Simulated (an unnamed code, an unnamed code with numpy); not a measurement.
# Calculated records

```cif
data_in3gaas4
_symmetry_space_group_name_H-M 'P-43m'
_symmetry_Int_Tables_number 215
_cell_length_a 5.9974
_cell_length_b 5.9974
_cell_length_c 5.9974
_cell_angle_alpha 90.000
_cell_angle_beta 90.000
_cell_angle_gamma 90.000
_cell_volume 215.72
loop_
_atom_site_label
_atom_site_type_symbol
_atom_site_symmetry_multiplicity
_atom_site_Wyckoff_symbol
_atom_site_fract_x
_atom_site_fract_y
_atom_site_fract_z
_atom_site_occupancy
Ga1 Ga 1 a 0.00000 0.00000 0.00000 1
In1 In 3 c 0.00000 0.50000 0.50000 1
As1 As 4 e 0.23958 0.23958 0.23958 1
_calc_subject 'In3GaAs4 (ordered alloy, x = 0.25, cubic ordering, run in its primitive cell, cell built by hand): band edges, effective masses and transport'
_calc_method 'DFT r2SCAN, scalar-relativistic, plane waves, PAW; PAW set soft_1'
_calc_program 'unnamed code and the unnamed code with numpy post-processing'
_calc_settings_of_one_run 'cutoff 500 eV, 6×6×6 k-mesh, Gaussian occupations, smearing width 0.01 eV, PAW set soft 1'
_calc_cost '6 runs, 5.3 min in all on 4 threads of Intel Xeon at 2.70GHz, shared host (the runs of this entry)'
_calc_notes 'The structure was built from a prototype and need not be the compound’s stable phase. The valence top is 3-fold degenerate, so holes have several branches whose masses depend on direction. Spin–orbit coupling, left out here, would split a branch off, which lowers the hole density of states and the p-type Seebeck coefficient. Semilocal functionals usually give gaps that are too small, and light masses that are too light along with them. Spin–orbit coupling is left out, which can shift and split bands of the heavier elements.'
_calc_gap '0.210 eV, direct'
_calc_valence_band_maximum 'Γ'
_calc_conduction_band_minimum 'Γ'
_calc_electron_masses_m '0.0151, 0.0151, 0.0151'
_calc_hole_masses_along_100_from_the_top_branch_down_m '0.439, 0.439, 0.015'
_calc_hole_masses_along_111_from_the_top_branch_down_m '1.02, 1.02, 0.0145'
_calc_seebeck_coefficient_at_300_k_p_type_1e19_cm_minus3_x_y_z '347, 347, 347 µV/K'
```

[Launcher and loader lines and one remark on files are left out of these logs.]

[Logs are printed without paths, hosts, clocks, repeated set-up lines and the standing remarks that a program may print on its own settings, such as how far it seeks lower states.]

[Hosts, paths, dates, database ids (printed as entryN), source tags and the programs' standing remarks are cut or masked in the printed files.]
